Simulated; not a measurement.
**Re-W-Re stack of (111) layers: lattice stability ahead of a resistivity run**

Question: is the lattice of Re-W-Re stack of (111) layers stable, and if so, what are its coupling constant and resistivity?

Program: an electronic-structure code. Level of theory: DFT PBE, scalar-relativistic, plane waves, PAW. Results are calculated unless marked as measured.

Most raw output is cut from this account.

## (1) The starting structure

The cell holds 3 atoms: 2 Re and 1 W. Its edges and angles: a = 2.815 Å, b = 2.815 Å, c = 15.597 Å, α = 90.0°, β = 90.0°, γ = 120.0°. Vacuum lies along c.

Coordinates:

```cif
data_structure
_symmetry_space_group_name_H-M 'P 1'
_symmetry_Int_Tables_number 1
_cell_length_a 2.8152
_cell_length_b 2.8152
_cell_length_c 15.5973
_cell_angle_alpha 90.000
_cell_angle_beta 90.000
_cell_angle_gamma 120.000
_cell_volume 107.06
loop_
_atom_site_label
_atom_site_type_symbol
_atom_site_fract_x
_atom_site_fract_y
_atom_site_fract_z
_atom_site_occupancy
Re1 Re 0.00000 0.00000 0.35263 1
W2 W 0.33333 0.66667 0.50000 1
Re3 Re 0.66667 0.33333 0.64737 1
```

## (2) Rough relaxation

The start is far from rest, so a relaxation with loose thresholds does the first part.

Input file input.yaml:

```yaml
crystal:
  lattice:
    - [2.81524, 0.0, 0.0]
    - [-1.40762, 2.43807, 0.0]
    - [0.0, 0.0, 15.59727]
  atoms:
    - { symbol: Re, position: [0.0, 0.0, 0.35262587] }
    - { symbol: W, position: [0.33333333, 0.66666667, 0.5] }
    - { symbol: Re, position: [0.66666667, 0.33333333, 0.64737413] }
  periodic: [true, true, false]
kpoints:
  mp_grid: { grid: [9, 9, 1] }
hamiltonian:
  xc: pbe
scf:
  occupations: { method: gaussian, width: 0.1 }
output:
  forces: true
  stress: true
  eigenvalues: true
relax:
  adjacent_minimum: "off"
  f_tol: 0.05
  max_steps: 80
  cell: { stress_2d_tol: 0.02 }
```

On the command line:

```
$ dft run input.yaml --threads 4 --pin off --max-ram 16384MiB --backend cpu --events-out ev --progress --plain --runs-dir out
```

The job ended after 9.2 s (4 threads of Arm Neoverse V2, shared host; peak memory 0.56 GiB).

The steps of the relaxation:

```csv
step,energy less that of the first step (eV),largest force component (eV/Å),volume (Å³)
1,0.0000,1.1491,226.47
2,0.0388,1.9850,213.33
3,-0.2208,0.2485,218.02
4,-0.2266,0.0410,217.26
5,-0.2268,0.0007,217.45
6,-0.2268,0.0001,217.52
7*,-0.2254,0.0001,217.52
```

Relaxation steps marked * repeat the geometry before them on a plane-wave basis chosen anew for their cell, so energy and pressure can jump there. Relaxation step 2 was tried and not accepted.

Forces are held to the 12 operations that the run works with; a distortion that breaks them can't arise in this run.

```csv
cell as run,before,after,change
a (Å),2.815,2.759,-2.0 %
b (Å),2.815,2.759,-2.0 %
```

The atoms that moved most (Å, along periodic axes as changes of fractional coordinates times the final cell, across vacuum about the mean position):

```csv
atom,dx,dy,dz,length
Re3,0.000,0.000,-0.080,0.080
Re1,0.000,0.000,0.080,0.080
```

Final coordinates:

```xyz
3
Lattice="2.7590 0.0000 0.0000 -1.3795 2.3894 0.0000 0.0000 0.0000 32.9945" Properties=species:S:1:pos:R:3
Re    0.0000    0.0000    5.5796
W     0.0000    1.5929    7.7986
Re    1.3795    0.7965   10.0176
```

Numbers from this step:

```
metallic on mesh  : yes
gap on the k-mesh : 0 eV
```

The relaxation ends with a largest force component of 1.4e-4 eV/Å.

## (3) Relaxing cell and atoms

The structure is brought to rest under this functional.

input.yaml, the sections that differ from step 2:

```yaml
crystal:
  lattice:
    - [2.7590459813, 0.0, 0.0]
    - [-1.3795229906, 2.38940391, 0.0]
    - [0.0, 0.0, 32.9945363865]
  atoms:
    - { symbol: Re, position: [0.0, 0.0, 0.1691078963] }
    - { symbol: W, position: [0.3333333333, 0.6666666667, 0.2363614057] }
    - { symbol: Re, position: [0.6666666667, 0.3333333333, 0.303614915] }
  periodic: [true, true, false]
kpoints:
  mp_grid: { grid: [12, 12, 1] }
relax:
  adjacent_minimum: "off"
  f_tol: 0.005
  max_steps: 80
  cell: { stress_2d_tol: 0.02 }
# hamiltonian, scf, output: as in step 2
```

Wall time 9.9 s (4 threads); peak memory 0.58 GiB; 37 s of CPU time.

Step by step:

```csv
step,energy less that of the first step (eV),largest force component (eV/Å),volume (Å³)
1,0.0000,0.1044,217.52
2,-0.0104,0.0317,214.55
3,-0.0097,0.0902,214.58
4,-0.0105,0.0003,214.43
5,-0.0105,0.0001,214.48
6,-0.0100,0.0002,214.48
```

The log counts 1 steps on a newly chosen plane-wave basis, not all of them marked here; energy and pressure can jump at such steps. Relaxation step 3 was tried and not accepted.

```csv
cell as run,before,after,change
a (Å),2.759,2.740,-0.7 %
b (Å),2.759,2.740,-0.7 %
```

The atoms that moved most (Å, along periodic axes as changes of fractional coordinates times the final cell, across vacuum about the mean position):

```csv
atom,dx,dy,dz,length
Re1,0.000,0.000,-0.036,0.036
Re3,0.000,0.000,0.036,0.036
```

The relaxed structure:

```xyz
3
Lattice="2.7397 0.0000 0.0000 -1.3699 2.3727 0.0000 0.0000 0.0000 32.9945" Properties=species:S:1:pos:R:3
Re    0.0000    0.0000    5.5433
W     0.0000    1.5818    7.7986
Re    1.3699    0.7909   10.0540
```

The relaxation ends with a largest force component of 1.7e-4 eV/Å.

## (4) Tight relaxation

Residual forces and stress shift phonon frequencies, so the cell is relaxed again, with tight thresholds and the mesh and smearing of this input.

Input file input.yaml:

```yaml
crystal:
  lattice:
    - [2.7397311087, 0.0, 0.0]
    - [-1.3698655543, 2.3726767396, 0.0]
    - [0.0, 0.0, 32.9945363865]
  atoms:
    - { symbol: Re, position: [0.0, 0.0, 0.168006251] }
    - { symbol: W, position: [0.3333333333, 0.6666666667, 0.2363614057] }
    - { symbol: Re, position: [0.6666666667, 0.3333333333, 0.3047165604] }
  periodic: [true, true, false]
kpoints:
  mp_grid: { grid: [12, 12, 1] }
hamiltonian:
  xc: pbe
scf:
  occupations: { method: methfessel_paxton, width: 0.2 }
output:
  forces: true
  stress: true
  eigenvalues: true
  write_density: true
  write_potential: true
  elf: true
  volumetric_format: npy
relax:
  adjacent_minimum: "off"
  f_tol: 0.001
  max_steps: 60
  cell: { stress_2d_tol: 0.002 }
```

It took 11 s on 4 threads; peak memory 0.58 GiB.

Little changed from the start: no atom moved by 0.005 Å and no cell edge by 0.1 %.

Electrostatic potential energy in the ca plane at fractional y = 0.000, with atoms of Re within 0.2 Å of it. With pseudopotentials it is smooth inside the atoms' cores, unlike the true potential.

Ten even steps from '0' (-57 eV) to '9' (0 eV), each cell a mean:
```
99999999999972000278888999988999999999999999
99999999999985101588877899877899999999999999
99999999999998656888655788755789999999999999
99999999999999888887534688633689999999999999
99999999999998777887544788644689999999999999
99999999999987323788766888767899999999999999
99999999999973000378888899888999999999999999
99999999999972000179988999999999999999999999
```
Columns run along c (16.0 Å, from fractional 0.00 to 0.48 of the cell; values clipped at the 3rd and 97th percentile), rows up along a (2.7 Å). Atoms in or near the plane, at fractional coordinates: Re at (0.17, 0.00).

Valence density in the ca plane at fractional y = 0.000, with atoms of Re within 0.2 Å of it. It is the smooth field of the valence electrons, not physical close to the nuclei.

Ten steps, logarithmic in the rise over the least value, from '0' (0.0 e/Å³) to '9' (6.7 e/Å³), each cell a mean:
```
00000000000147999754443333344321100000000000
00000000000135788644444333444431100000000000
00000000000124565444565444566432100000000000
00000000000123444334576544566532100000000000
00000000000123454434566444566532100000000000
00000000000125677544455433455431100000000000
00000000000136999644444333344321100000000000
00000000000147999754333333333321100000000000
```
Columns run along c (16.0 Å, from fractional 0.00 to 0.48 of the cell), rows up along a (2.7 Å). Atoms in or near the plane, at fractional coordinates: Re at (0.17, 0.00).

ELF in the ca plane at fractional y = 0.000, with atoms of Re within 0.2 Å of it. It is the smooth field of the valence electrons, not physical close to the nuclei.

Values, 5 rows by 16 columns, each cell a mean:
```
0.00 0.00 0.01 0.07 0.24 0.66 0.46 0.38 0.31 0.30 0.39 0.34 0.11 0.01 0.00 0.00
0.00 0.00 0.02 0.12 0.26 0.38 0.33 0.29 0.28 0.31 0.31 0.24 0.09 0.01 0.00 0.00
0.00 0.00 0.02 0.15 0.37 0.35 0.33 0.34 0.33 0.35 0.36 0.21 0.08 0.01 0.00 0.00
0.00 0.00 0.02 0.10 0.22 0.50 0.36 0.29 0.27 0.29 0.31 0.27 0.10 0.01 0.00 0.00
0.00 0.00 0.01 0.06 0.27 0.60 0.50 0.44 0.34 0.32 0.45 0.37 0.12 0.01 0.00 0.00
```
Columns run along c (16.0 Å, from fractional 0.00 to 0.48 of the cell), rows up along a (2.7 Å). Atoms in or near the plane, at fractional coordinates: Re at (0.17, 0.00).

## (5) Lattice stability: q 2×2×1, k 6×6×1

Before any scattering is computed, the phonons show whether the structure is a minimum.

Input file input.yaml:

```yaml
crystal:
  lattice:
    - [2.7394020419, 0.0, 0.0]
    - [-1.3697010209, 2.3723917595, 0.0]
    - [0.0, 0.0, 32.9945363865]
  atoms:
    - { symbol: Re, position: [0.0, 0.0, 0.1679862305] }
    - { symbol: W, position: [0.3333333333, 0.6666666667, 0.2363614057] }
    - { symbol: Re, position: [0.6666666667, 0.3333333333, 0.3047365809] }
  periodic: [true, true, false]
kpoints:
  mp_grid: { grid: [6, 6, 1] }
hamiltonian:
  xc: pbe
scf:
  occupations: { method: methfessel_paxton, width: 0.2 }
output:
  eigenvalues: true
phonons:
  method: dfpt
  qmesh: [2, 2, 1]
  temperatures: { t_max: 1000, t_step: 50 }
  qpath:
    path:
      - [0.0, 0.0, 0.0]
      - [0.5, 0.0, 0.0]
      - [0.33333333, 0.33333333, 0.0]
      - [0.0, 0.0, 0.0]
    npoints: 10
```

The job ended after 34 s (4 threads; peak memory 0.85 GiB; 2.1 min of CPU time).

Numbers from this step:

```yaml
share_of_imaginary_modes_in_the_plain_interpolation_between_solved_wavevectors: 0.1411
highest_frequency_solved_or_plainly_interpolated: 249.1 cm⁻¹
```

Solved on the 2×2×1 mesh alone; all other wavevectors are interpolated. Phonon branches along the path, in cm⁻¹:

```csv
point,branch 1,branch 2,branch 3,branch 4,branch 5,branch 6,branch 7,branch 8,branch 9
Γ,-62,-62,0,0,0,40,40,74,212
halfway,-46,-43,-5,69,74,132,139,167,192
M,-33,-20,45,66,104,134,191,193,249
halfway,54,55,76,89,125,147,179,181,236
K,73,73,91,143,143,147,148,202,202
halfway,-49,22,54,76,88,142,145,179,188
Γ,-62,-62,0,0,0,40,40,74,212
```

Among the solved wavevectors the lowest mode, translations apart, is -61.8 cm⁻¹, imaginary.

## (6) Lattice stability: q 3×3×1, k 9×9×1

An imaginary mode on so few k-points may come from the sampling, so the phonons are repeated with another q and k mesh.

input.yaml, as its differences from that of step 5:

```diff
@@ -11,3 +11,3 @@
 kpoints:
-  mp_grid: { grid: [6, 6, 1] }
+  mp_grid: { grid: [9, 9, 1] }
 hamiltonian:
@@ -20,3 +20,3 @@
   method: dfpt
-  qmesh: [2, 2, 1]
+  qmesh: [3, 3, 1]
   temperatures: { t_max: 1000, t_step: 50 }
```

Wall time 1.9 min (4 threads); peak memory 1.1 GiB.

This step gave:

- share of imaginary modes in the plain interpolation between solved wavevectors: 0.0786
- highest frequency, solved or plainly interpolated: 241.1 cm⁻¹

Solved on the 3×3×1 mesh alone; all other wavevectors are interpolated. Phonon branches along the path, in cm⁻¹:

```csv
point,branch 1,branch 2,branch 3,branch 4,branch 5,branch 6,branch 7,branch 8,branch 9
Γ,0,0,0,32,32,58,58,96,201
halfway,-73,60,69,78,106,133,134,171,188
M,51,70,84,95,116,121,180,181,241
halfway,53,85,103,110,116,142,171,172,230
K,74,93,93,124,124,158,159,197,197
halfway,-75,80,85,86,110,139,142,181,185
Γ,0,0,0,32,32,58,58,96,201
```

Lowest modes at the softest wavevector of the mesh. Modes at q = (-0.333, 0.000, 0.000), with each element's share of the kinetic energy (negative means imaginary):

```csv
mode,frequency (cm⁻¹),Re %,W %
1,-68.7,46,54
2,68.8,41,59
3,78.8,83,17
4,84.6,76,24
5,113.5,91,9
6,150.3,84,16
```

Displacements in mode 1 (-68.7 cm⁻¹), the largest set to 1, in the home cell (x, y, z of the real part, then of the imaginary part):
```
Re1  0.02  0.01  0.49 -0.01 -0.01  0.42
W2  -0.03 -0.01  1.00  0.00  0.00  0.00
Re3  0.02  0.01  0.49  0.01  0.01 -0.42
```

Displacements in mode 6 (150.3 cm⁻¹), the largest set to 1, in the home cell (x, y, z of the real part, then of the imaginary part):
```
Re1  0.90  0.52 -0.37 -0.43 -0.25 -0.63
W2  -0.09 -0.05  0.84  0.00  0.00  0.00
Re3  0.90  0.52 -0.37  0.43  0.25  0.63
```

The modes has structure finer than the step of the table below, so its rows give means over 10 cm⁻¹, whole bins alone (the curve runs from -85.1 to 258 cm⁻¹). Peaks (cm⁻¹: height): Re -72.2: 0.0168, 87.4: 0.0700, 115.4: 0.107, 147.7: 0.0393, 173.6: 0.0693; W -72.2: 0.0165, 48.6: 0.0197, 70.1: 0.0182, 98.2: 0.0184, 115.4: 0.0179, 173.6: 0.0217, 216.7: 0.0224.

Phonopy on the run's constants, 21x21x1 mesh, Gaussian sigma 2.4 cm⁻¹. Table of modes by wavenumber; means over each step; values in 1/cm⁻¹/cell:

```csv
wavenumber (cm⁻¹),Re,W
-80,0.00340,0.00332
-70,0.0127,0.0124
-60,0.00672,0.00679
-50,0.00429,0.00434
-40,0.00360,0.00427
-30,0.00181,0.00172
-20,9.6e-4,6.8e-4
-10,0.00135,0.00232
0,4.8e-4,3.0e-4
10,0.00128,0.00158
20,0.00158,0.00188
30,0.00372,0.00555
40,0.00505,0.00904
50,0.00971,0.0148
60,0.0155,0.0112
70,0.0368,0.0156
80,0.0549,0.0112
90,0.0642,0.0143
100,0.0427,0.0162
110,0.0576,0.0140
120,0.0589,0.0103
130,0.0187,0.00438
140,0.0249,0.00709
150,0.0297,0.0119
160,0.0342,0.00580
170,0.0564,0.0164
180,0.0319,0.0109
190,0.00830,0.0143
200,0.00427,0.0129
210,0.00133,0.0140
220,0.00143,0.0184
230,9.9e-4,0.0142
240,5.2e-4,0.00796
250,7.7e-6,1.1e-4
```

No LO-TO term; unit eigenvectors of the mass-weighted matrix. The modes at Γ (shares of kinetic energy by element, %):

```csv
mode,frequency (cm⁻¹),symmetry,Re %,W %
1,0.0,unnamed,67,33
2,0.0,unnamed,67,33
3,0.0,unnamed,67,33
4,31.7,Eu,33,67
5,31.7,Eu,33,67
6,57.7,Eg,100,0
7,57.7,Eg,100,0
8,96.2,A1g,100,0
9,201.1,A2u,33,67
```

Displacements in mode 4 (31.7 cm⁻¹), the largest set to 1:
```
Re1 -0.23 -0.49  0.00
W2   0.46  1.00  0.00
Re3 -0.23 -0.49  0.00
```

Displacements in mode 8 (96.2 cm⁻¹), the largest set to 1:
```
Re1  0.00  0.00  1.00
W2   0.00  0.00  0.00
Re3  0.00  0.00 -1.00
```

Among the solved wavevectors the lowest mode, translations apart, is -68.7 cm⁻¹, imaginary.

## (7) What came out

```yaml
phonon_run_of_the_rows_without_a_label_of_their_own: PBE, q 3×3×1, k 9×9×1
softest_mode_on_the_q_mesh: -68.7 cm⁻¹ at q = (-0.333, 0, 0)
highest_frequency_solved_or_plainly_interpolated: 241 cm⁻¹
```

The lattice is dynamically unstable at this level: a mode at q = (-0.333, 0, 0) is imaginary, 68.7i cm⁻¹, so no harmonic coupling constant or resistivity is defined for this structure. These meshes are coarse, and single modes of a metal can move by tens of cm⁻¹ with the k mesh. Spin–orbit coupling, left out here, matters for Re and W. The structure was built by hand as an ordered model, and its stability against other phases was not tested.

[Logs are printed without paths, hosts, clocks, repeated set-up lines and the standing remarks that a program may print on its own settings, such as how far it seeks lower states.]

[Hosts, paths, dates, database ids (printed as entryN), source tags and the programs' standing remarks are cut or masked in the printed files.]
